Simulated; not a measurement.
# SnPb (model cell, started as NiAs type): phonons and vibrational spectra

The cell of SnPb (model cell, started as NiAs type) is at rest. What are its phonons? After the zone centre comes a 3×3×2 q mesh on a 12×12×6 k mesh.

Method: DFT LDA, scalar-relativistic, plane waves, PAW; PAW set soft_1.

The structure was built from a prototype and need not be the compound's stable phase.

## (1) Set-up

The structure is hexagonal, space group P6_3/mmc (No. 194). Conventional cell: a = 4.106 Å, b = 4.106 Å, c = 8.024 Å, α = 90.00°, β = 90.00°, γ = 120.00°. Nearest to Pb lie 6 Sn at 3.11 Å. Sn has 6 Pb at 3.11 Å nearest. Farther neighbours are not listed.

Structure file:

```cif
data_structure
_symmetry_space_group_name_H-M 'P 1'
_symmetry_Int_Tables_number 1
_cell_length_a 4.1061
_cell_length_b 4.1061
_cell_length_c 8.0239
_cell_angle_alpha 90.000
_cell_angle_beta 90.000
_cell_angle_gamma 120.000
_cell_volume 117.16
loop_
_atom_site_label
_atom_site_type_symbol
_atom_site_fract_x
_atom_site_fract_y
_atom_site_fract_z
_atom_site_occupancy
Pb1 Pb 0.00000 0.00000 0.00000 1
Pb2 Pb 0.00000 0.00000 0.50000 1
Sn3 Sn 0.33333 0.66667 0.25000 1
Sn4 Sn 0.66667 0.33333 0.75000 1
```

## (2) Zone-centre response

The cell comes from relaxations at this level that are not shown. The zone centre comes first: it holds the modes that light can see, as far as symmetry allows. No field response is asked, since the mesh shows no gap.

The input, input.yaml:

```yaml
crystal:
  lattice:
    - [4.1061419237, -2.9045e-06, 0.0]
    - [-2.0530684464, 3.5560246697, 0.0]
    - [0.0, 0.0, 8.0239322139]
  atoms:
    - { symbol: Pb, position: [0.0, 0.0, 0.0] }
    - { symbol: Pb, position: [0.0, 0.0, 0.5] }
    - { symbol: Sn, position: [0.3333333333, 0.6666666667, 0.25] }
    - { symbol: Sn, position: [0.6666666667, 0.3333333333, 0.75] }
kpoints:
  mp_grid: { grid: [12, 12, 6] }
hamiltonian:
  xc: lda
  pseudopotentials: { kind: paw, paw: { folder: soft_1 }, xc_functional: pbe }
scf:
  occupations: { method: methfessel_paxton, width: 0.2 }
output:
  eigenvalues: true
phonons:
  method: dfpt
```

The run is started by

```console
$ dft run input.yaml --threads 4 --pin off --max-ram 10240MiB --backend cpu --events-out ev --progress --plain --runs-dir out
```

Numbers of over 12 decimals in the logs are rounded to 6 here.

The log of the run:

```text
Engine: dft, aarch64-unknown-linux-gnu
Pseudopotentials: kind: paw
Pseudopotential: Pb, paw, valence charge 14, recommended cutoff 420 eV (normal), soft_1/Pb.paw
Pseudopotential: Sn, paw, valence charge 14, recommended cutoff 420 eV (normal), soft_1/Sn.paw
Functional definition: SPW92
  exchange = slater_x
  correlation = pw_c
Crystal: 4 atoms, lattice volume = 117.162 Å³
Basis set: ecut = 420 eV, 2283 PW (Γ), exchange–correlation on 60×60×108 points (8 copies of the dense FFT grid, shifted against one another)
Bands: 34, of which v1, the nominal top of the filled ones, is band 28 counted from 1 (27 counted from 0)
Symmetry: 24 space group operations
k-points: 242 of 864 (irreducible under 2 space group operations, time reversal used)
Non-local potential: Pb, projectors of the file, l = 0: 2, l = 1: 2, l = 2: 2, l = 3: 1
Non-local potential: Sn, projectors of the file, l = 0: 2, l = 1: 2, l = 2: 2, l = 3: 1
PAW form: soft (Blöchl's): semilocal exchange-correlation on the pseudo side does not see the compensation charge
PAW frozen core: Pb, regenerated for the run's functional, and the local potential with it (the file was generated under x = pbe(κ = 0.804, μ = 0.219515), c = pbe(β = 0.066725))
PAW frozen core: Sn, regenerated for the run's functional, and the local potential with it (the file was generated under x = pbe(κ = 0.804, μ = 0.219515), c = pbe(β = 0.066725))
PAW one-centre angular grid: Pb, 590 points (default); XC on 64 Gauss nodes
PAW one-centre angular grid: Sn, 590 points (default); XC on 64 Gauss nodes
Initial density: superposition of atomic densities (chi_scale 0.1, normalization cell, long waves kept (reshape's long-wave potential 0.00 eV rms))
Initial wavefunctions: pseudopotential atomic-orbital guess
Functional: x = slater, c = lda
SCF iter   1: F=—  HF=-34967.392858 eV  |F-HF|=—  |Δ(HF+E_count)|=         —  Δρ=2.19e-2  dr2=1.18e0  ethr=3.10e-3  ⟨swp⟩=6.9  Hψ=37938  notcnv=0
preconditioner: auto → Kerker (q_TF=auto, 2.412 Å⁻¹)  [metal: Δε(μ)=0.011 eV  Ē_g=17.553 eV  σ=0.200 eV  W_gap=0.04  n_scr=36 (ndim 8)  ℏωp=25.7 eV  f_vac=0.000  D(μ)=2.28/eV (n_scr^D=10)]
SCF iter   2: F=—  HF=-34967.068344 eV  |F-HF|=—  |Δ(HF+E_count)|=   3.25e-1  S|Δr|=    0.00e0  Δρ=1.21e-2  dr2=3.87e-1  ethr=2.10e-3  ⟨swp⟩=2.0  Hψ=11348  notcnv=0  defer=167
SCF iter   3: F=—  HF=-34966.931737 eV  |F-HF|=—  |Δ(HF+E_count)|=   1.37e-1  S|Δr|=    0.00e0  Δρ=2.79e-3  dr2=1.82e-2  ethr=6.91e-4  ⟨swp⟩=2.4  Hψ=13431  notcnv=0  defer=167
SCF iter   4: F=—  HF=-34966.926373 eV  |F-HF|=—  |Δ(HF+E_count)|=   5.36e-3  S|Δr|=    0.00e0  Δρ=4.64e-4  dr2=4.32e-4  ethr=3.25e-5  ⟨swp⟩=2.9  Hψ=14143  notcnv=0  defer=167
SCF iter   5: F=—  HF=-34966.926299 eV  |F-HF|=—  |Δ(HF+E_count)|=   7.46e-5  S|Δr|=    0.00e0  Δρ=2.17e-4  dr2=1.21e-4  ethr=7.72e-7  ⟨swp⟩=2.0  Hψ=12270  notcnv=0  defer=167
SCF iter   6: F=—  HF=-34966.926277 eV  |F-HF|=—  |Δ(HF+E_count)|=   2.16e-5  S|Δr|=    0.00e0  Δρ=7.35e-5  dr2=8.37e-6  ethr=2.16e-7  ⟨swp⟩=3.0  Hψ=15328  notcnv=0  defer=167
SCF iter   7: F=—  HF=-34966.926272 eV  |F-HF|=—  |Δ(HF+E_count)|=   4.65e-6  S|Δr|=    0.00e0  Δρ=1.64e-5  dr2=2.18e-7  ethr=1.50e-8  ⟨swp⟩=2.5  Hψ=11798  notcnv=0  defer=167
SCF iter   8: F=—  HF=-34966.926275 eV  |F-HF|=—  |Δ(HF+E_count)|=   2.44e-6  S|Δr|=    0.00e0  Δρ=3.43e-6  dr2=2.37e-8  ethr=3.89e-10  ⟨swp⟩=2.2  Hψ=11281  notcnv=0  defer=167
SCF iter   9: F=—  HF=-34966.926275 eV  |F-HF|=—  |Δ(HF+E_count)|=   3.14e-9  S|Δr|=    0.00e0  Δρ=9.94e-7  dr2=2.15e-9  ethr=4.23e-11  ⟨swp⟩=2.0  Hψ=12377  notcnv=0  defer=167
SCF iter  10: F=—  HF=-34966.926275 eV  |F-HF|=—  |Δ(HF+E_count)|=  4.29e-10  S|Δr|=    0.00e0  Δρ=2.99e-7  dr2=1.38e-10  ethr=3.85e-12  ⟨swp⟩=2.0  Hψ=12306  notcnv=0  defer=167
SCF iter  11: F=-34966.926275 eV  HF=-34966.926275 eV  |F-HF|=7.28e-12  |Δ(HF+E_count)|=  1.46e-11  S|Δr|=    0.00e0  Δρ=6.62e-8  dr2=5.78e-12  ethr=1.00e-12  ⟨swp⟩=9.5  Hψ=47387  notcnv=0
SCF 1 converged in 11 iterations: F = -34966.926275 eV  dr2 = 5.78e-12
  greatest PAW one-centre occupation: 0.992 electrons in one spin orbital (limit 2), on the Sn atom at site 3 (counted from 0), in its partial waves of l = 2
DFPT response loops at Γ: preconditioner auto → Kerker (q_TF=auto, 2.412 Å⁻¹) (partly filled bands, converged f_vac=0.000); β = 1.00, the filter's whole step (`scf.mixing.beta` (0.50) is not read by the response loops under this deck's `scf.mixing.preconditioner`; to damp them name `kerker` or `kerker_dos`, under which they read `scf.mixing.beta`, and type it under 1.00, their step now; both keys bind the ground state too); Broyden in place of MSR1
SCF converged after 11 iterations
Stability not checked: this state was not tested for a lower state beside it, because cold or Methfessel-Paxton smearing, or corrected tetrahedra, fill the levels in a way that the test cannot read (fill_not_monotonic; see scf.lower_state_search)
Free energy (F): -34966.926275 eV
Harris-Foulkes:  -34966.926275 eV  (|F-HF|=7.28e-12)
Internal energy: -34966.922805 eV  (E = F + TS)
E sigma→0 (E₀):  -34966.925408 eV
Entropy (-TS):   -0.003470 eV (-0.867 meV/atom)
Fermi energy:    10.295929 eV
--- Per-component energies (eV) ---
  E_band       = -265.282420
  E_kinetic    = 928.181329
  E_local      = -4177.188743  (includes V_loc(G=0)·N_el)
  E_nonlocal   = 918.381009
  E_hartree    = 1851.721603
  E_xc         = -659.311938
  E_vxc        = -440.777814  (∫ρ·V_xc dr)
  E_paw        = -28631.094482  (= ΣΔE_a)
  E_vpaw       = -1197.322008  (= ΣTr[D̂ρ^β])
  E_aug_tail   = 0.000535  (compensation charges beyond the density's cutoff)
  E_ewald      = -5198.306653
  E_core_change = 0.694534  (= ΣΔE_core)
  E_smearing   = -0.003470  (= −TS)
  E_closure    = -0.000000  (closes the sum)
  Σ components = -34966.926275   (vs F -34966.926275, Δ=0.00e0)
--- Band table (eV; the first three rows and the last of 242) ---
  k-point 0: bands = [... 24 lower, 8.9055, 11.0810, 11.0810, 12.5193, 12.5193, 13.3319, 13.3319, 13.4350, ... 2 higher]
  k-point 1: bands = [... 24 lower, 9.6188, 11.1427, 11.1427, 12.3225, 12.3225, 12.9755, 13.5023, 13.5023, ... 2 higher]
  k-point 2: bands = [... 24 lower, 10.6554, 11.3226, 11.3226, 11.9592, 11.9592, 12.3242, 13.8080, 13.8080, ... 2 higher]
  k-point 241: bands = [... 24 lower, 7.2011, 7.2011, 8.1929, 8.1929, 10.9369, 10.9369, 11.9582, 11.9582, ... 2 higher]
--- Phonons (Γ-DFPT): 4 representative perturbations + reference, on 242 of 864 k-points (Σ response iterations 12) ---
  k mesh reduced under 2 symmetry operations, with k and −k counted as one. Each operation leaves every solved perturbation unchanged. A smaller set is not used because it would not reduce the number of displacements times k-points to solve
  ASR residual: 1.171e-4 → 0.000e0 eV/Å²; symmetrization residual: 1.095e-4 eV/Å²
  ASR residual per site (eV/Å²): 1.17e-4 1.17e-4 1.14e-4 1.14e-4
  Γ frequencies (cm⁻¹): 0.00 0.00 0.00 54.39 54.39 70.60 80.60 80.60 96.92 96.92 97.45 117.81
  non-analytic LO–TO correction: not included (Born effective charges unavailable; polar crystals: no LO–TO splitting at Γ)
```

Elapsed: 2.1 min, on 4 threads of Arm Neoverse V1, shared host; peak memory 2.9 GiB; 7.9 min of CPU time.

This step gave:

```yaml
volume_per_atom: 29.29 Å³
gap_on_the_k_mesh: 0 eV
sum_rule_residual_before_enforcement: 1.17e-4 eV/Å²
point_group: 6/mmm
highest_optical_mode_at_the_zone_centre_no_lo_to_term: 117.8 cm⁻¹
lowest_optical_zone_centre_mode: 54.39 cm⁻¹
```

Patterns of degenerate modes are one choice out of their space. Modes at Γ, with each element's share of the kinetic energy:

```csv
mode,frequency (cm⁻¹),symmetry,Pb %,Sn %
1,0.0,acoustic,64,36
2,0.0,acoustic,64,36
3,0.0,acoustic,64,36
4,54.4,E2u,100,0
5,54.4,E2u,100,0
6,70.6,B2u,100,0
7,80.6,E2g,0,100
8,80.6,E2g,0,100
9,96.9,E1u,36,64
10,96.9,E1u,36,64
11,97.5,B1g,0,100
12,117.8,A2u,36,64
```

Displacements in mode 4 (54.4 cm⁻¹), the largest set to 1:
```
Pb1 -1.00 -0.89  0.00
Pb2  1.00  0.89  0.00
Sn3  0.00  0.00  0.00
Sn4  0.00  0.00  0.00
```

Displacements in mode 8 (80.6 cm⁻¹), the largest set to 1:
```
Pb1  0.00  0.00  0.00
Pb2  0.00  0.00  0.00
Sn3 -1.00 -0.09  0.00
Sn4  1.00  0.09  0.00
```

Before it was imposed, the acoustic sum rule was missed by 1.2e-4 eV/Å². Small misses are needed for a sound result but don't prove that mesh and cutoff are converged. The lowest optical mode is real, 54.4 cm⁻¹.

## (3) The dispersion

Stability and thermal properties need the whole zone. Linear response on a 3×3×2 q mesh gives force constants as far as a supercell of that size would.

Edit input.yaml of step 2 so:

```diff
@@ -21 +21,9 @@
   method: dfpt
+  qmesh: [3, 3, 2]
+  temperatures: { t_max: 1000, t_step: 50 }
+  qpath:
+    path:
+      - [[0.0, 0.0, 0.0], [0.5, 0.0, 0.0], [0.33333333, 0.33333333, 0.0], [0.0, 0.0, 0.0], [0.0, 0.0, 0.5], [0.5, 0.0, 0.5], [0.33333333, 0.33333333, 0.5], [0.0, 0.0, 0.5]]
+      - [[0.5, 0.0, 0.5], [0.5, 0.0, 0.0]]
+      - [[0.33333333, 0.33333333, 0.5], [0.33333333, 0.33333333, 0.0]]
+    npoints: 10
```

The log of the run:

```text
Warning: phonons: the dynamical matrix that this run interpolates holds no multipole term above the dipole-dipole one, and a site of this crystal is no centre of inversion, so its interpolated transverse optical and acoustic branches and sound speeds can stay off near Gamma, and the density of states and the thermodynamics with them. What a run solves at a wave vector of phonons.qpoints, Gamma apart, where the deck admits one, is free of this, and under fd what a larger phonons.supercell samples
[...]
Crystal: 4 atoms, lattice volume = 117.162 Å³
Basis set: ecut = 420 eV, 2283 PW (Γ), exchange–correlation on 60×60×108 points (8 copies of the dense FFT grid, shifted against one another)
Bands: 34, of which v1, the nominal top of the filled ones, is band 28 counted from 1 (27 counted from 0)
Symmetry: 24 space group operations
k-points: 76 of 864
[...]
SCF iter   1: F=—  HF=-34967.392889 eV  |F-HF|=—  |Δ(HF+E_count)|=         —  Δρ=2.19e-2  dr2=1.18e0  ethr=3.10e-3  ⟨swp⟩=6.9  Hψ=11872  notcnv=0
[...]
SCF iter  11: F=-34966.926275 eV  HF=-34966.926275 eV  |F-HF|=1.46e-11  |Δ(HF+E_count)|=    0.00e0  S|Δr|=    0.00e0  Δρ=6.62e-8  dr2=5.79e-12  ethr=1.00e-12  ⟨swp⟩=9.7  Hψ=14879  notcnv=0
SCF 1 converged in 11 iterations: F = -34966.926275 eV  dr2 = 5.79e-12
[...]
iter 1 solved again at ethr=1.52e-7 eV; its pass at ethr=3.10e-3 eV (dr2=8.52e-5 eV) is discarded
SCF iter   1: F=—  HF=-34966.926274 eV  |F-HF|=—  |Δ(HF+E_count)|=         —  Δρ=6.42e-7  dr2=8.49e-10  ethr=1.52e-7  ⟨swp⟩=3.9  Hψ=19787  notcnv=0
eigensolver tolerance schedule: the retry pair's looser diagonalisation over-reported the residual by 100339.48 of it (diagonalisation noise at an unbounded share of the residual, at the tolerance the schedule requests for it); recorded, not acted on — ethr = c·dr2/N_el stays at c = 1.0e-1
[...]
SCF iter   2: F=—  HF=-34966.926275 eV  |F-HF|=—  |Δ(HF+E_count)|=   5.10e-7  S|Δr|=    0.00e0  Δρ=3.69e-7  dr2=2.04e-10  ethr=1.52e-12  ⟨swp⟩=4.1  Hψ=7107  notcnv=0
[...]
SCF iter   5: F=-34966.926275 eV  HF=-34966.926275 eV  |F-HF|=0.00e0  |Δ(HF+E_count)|=  3.64e-11  S|Δr|=    0.00e0  Δρ=4.22e-8  dr2=3.78e-12  ethr=1.00e-12  ⟨swp⟩=4.7  Hψ=7337  notcnv=0
SCF 2 converged in 5 iterations: F = -34966.926275 eV  dr2 = 3.78e-12
phonons: the bands overlap, so this run is a metal and interpolates without the dipole-dipole term. If the crystal is really an insulator or semiconductor, its LO-TO splitting is missing
NSCF: frozen V_eff on 76 k-points
[...]
DFPT response loops at q = (0, 0, 0) (fractional): preconditioner auto → Kerker (q_TF=auto, 2.412 Å⁻¹) (partly filled bands, converged f_vac=0.000); β = 1.00, the filter's whole step (`scf.mixing.beta` (0.50) is not read by the response loops under this deck's `scf.mixing.preconditioner`; to damp them name `kerker` or `kerker_dos`, under which they read `scf.mixing.beta`, and type it under 1.00, their step now; both keys bind the ground state too); Broyden in place of MSR1
[...]
SCF converged after 11 iterations
[...]
Free energy (F): -34966.926275 eV
[...]
Internal energy: -34966.922805 eV  (E = F + TS)
E sigma→0 (E₀):  -34966.925408 eV
Entropy (-TS):   -0.003470 eV (-0.867 meV/atom)
Fermi energy:    10.295929 eV
[...]
--- Band table (eV; the first three rows and the last of 76) ---
  k-point 0: bands = [... 24 lower, 8.9055, 11.0810, 11.0810, 12.5193, 12.5193, 13.3319, 13.3319, 13.4350, ... 2 higher]
  k-point 1: bands = [... 24 lower, 9.6188, 11.1427, 11.1427, 12.3225, 12.3225, 12.9755, 13.5023, 13.5023, ... 2 higher]
  k-point 2: bands = [... 24 lower, 10.6554, 11.3226, 11.3226, 11.9592, 11.9592, 12.3242, 13.8080, 13.8080, ... 2 higher]
  k-point 75: bands = [... 24 lower, 6.6112, 6.6112, 8.7202, 8.7202, 10.4346, 10.4346, 11.1137, 11.1137, ... 2 higher]
--- Phonons (Γ-DFPT): 4 representative perturbations + reference (Σ response iterations 12) ---
  ASR residual: 6.017e-5 → 0.000e0 eV/Å²; symmetrization residual: 5.730e-5 eV/Å²
  ASR residual per site (eV/Å²): 3.89e-5 3.89e-5 6.02e-5 6.02e-5
[...]
--- Phonons (arbitrary-q DFPT): 6 irreducible q on the 3×3×2 mesh ---
  q = [0.0000, 0.0000, 0.0000] (star 1, of the zone-centre solve; hermiticity 2.87e-5, symmetrization 1.53e-6): -0.00 0.00 0.00 54.39 54.39 70.60 80.60 80.60 96.92 96.92 97.45 117.81
  q = [0.0000, 0.0000, -0.5000] (star 1, 4 solved perturbations in 908 linear systems a pass and spin channel, the states on 436 of 864 k-point pairs; hermiticity 1.50e-5, symmetrization 1.59e-6): 35.40 35.40 35.40 35.40 51.57 51.57 88.61 88.61 88.61 88.61 92.60 92.60
[...]
sum rule: each row above includes the acoustic sum rule's correction from the zone centre's row sums; it moved no ω² by more than (0.37 cm⁻¹)²
  mesh force constants: q→R imaginary residual 0.00e0; ASR residual 6.017e-5 → 0.000e0 eV/Å²; symmetrization residual 4.885e-15 eV/Å²
  interpolated dispersion: 93 rows × 12 modes
  density of states and harmonic sums: on the 18×18×8 q-mesh, interpolated from the force constants of a 3×3×2 supercell (no non-analytic term)
  largest difference from the sums on the solved wave vectors: F 6.09e-2 eV, S 7.37e-5 and C_V 1.29e-5 eV/K
  zero-point energy: 0.049254 eV/cell   skipped modes (ω ≤ 0): 124, of them read as no rigid motion or as one in doubt: 121 (6.833e-1 modes/cell left out, lowest -25.10 cm⁻¹)   left out of the sums: 5.70e-2 of the cell's modes: C_V's classical limit lies that fraction below 3 k_B per atom; for a crystal, a wire or a layer, F and S can be off by more, and a phonons.interpolated_qmesh denser along its periods is the remedy for the sampling
```

Elapsed: 26 min, on 4 threads; peak memory 6 GiB.

This step gave:

```
sum-rule residual before enforcement                    : 6.02e-5 eV/Å²
lowest frequency on the path                            : -25.10 cm⁻¹
highest frequency on the path or at a solved wavevector : 117.8 cm⁻¹
lowest mode on the q mesh (acoustic modes at Γ apart)   : -24.74 cm⁻¹
```

Frequencies (cm⁻¹) solved at each irreducible wavevector; negative means imaginary. Frequencies by wavevector, by row:

```csv
q in reciprocal lattice units,star,mode 1,mode 2,mode 3,mode 4,mode 10,mode 11,mode 12
0 0 0,1,0,0,0,54.4,96.9,97.5,117.8
0 0 -0.5,1,35.4,35.4,35.4,35.4,88.6,92.6,92.6
0 0.3333 0,6,-14.3,8.8,20.1,53.8,99.3,101.7,109.3
0 0.3333 -0.5,6,21.7,21.7,37.1,37.1,95.1,110.1,110.1
0.3333 0.3333 0,2,-24.7,40.3,40.3,43,101.7,101.7,113.1
0.3333 0.3333 -0.5,2,-18.8,-18.8,37.2,37.2,102.2,111.6,111.6
```

Interpolated from a 3×3×2 q mesh. The phonon branches at the labelled points (cm⁻¹):

```csv
point,branch 1,branch 2,branch 3,branch 4,branch 9,branch 10,branch 11,branch 12
Γ,0,0,0,54,97,97,98,118
halfway,-6,28,30,48,98,98,100,107
M,-25,-22,-8,60,87,101,105,112
halfway,-25,22,24,53,93,95,109,109
K,-25,40,40,43,88,102,102,113
halfway,-16,38,40,42,92,99,101,106
Γ,0,0,0,54,97,97,98,118
halfway,18,18,26,49,92,94,94,109
A,35,35,35,35,89,89,93,93
halfway,18,18,37,37,90,90,108,108
L,36,36,38,38,104,104,109,109
halfway,12,12,36,36,103,103,110,110
H,-19,-19,37,37,102,102,112,112
halfway,13,13,37,37,94,94,109,109
A,35,35,35,35,89,89,93,93
jump to L,36,36,38,38,104,104,109,109
halfway,7,9,23,49,98,99,106,112
M,-25,-22,-8,60,87,101,105,112
jump to H,-19,-19,37,37,102,102,112,112
halfway,-6,12,12,54,93,107,107,110
K,-25,40,40,43,88,102,102,113
```

Tetrahedra on a 18×18×8 mesh, mean over bins of 2 cm-1. Interpolated from a 3×3×2 q mesh. Table of phonon density of states by wavenumber; read off at these points:

```csv
wavenumber (cm⁻¹),phonon density of states (1/cm⁻¹/cell)
-25.0,0.00808
-19.0,0.0251
-11.0,0.0286
-5.0,0.0221
3.0,0.0265
9.0,0.0391
17.0,0.0581
23.0,0.0659
29.0,0.0693
37.0,0.116
43.0,0.0694
51.0,0.0920
57.0,0.135
61.0,0.180
65.0,0.0461
71.0,1.0e-5
77.0,0.0023
85.0,0.225
91.0,0.166
93.0,0.192
99.0,0.177
105.0,0.161
107.0,0.209
111.0,0.278
113.0,0.0198
119.0,0
```

(Part 1 of 2 ends here.)

[Logs are printed without paths, hosts, clocks, repeated set-up lines and the standing remarks that a program may print on its own settings, such as how far it seeks lower states.]

[Hosts, paths, dates, database ids (printed as entryN), source tags and the programs' standing remarks are cut or masked in the printed files.]
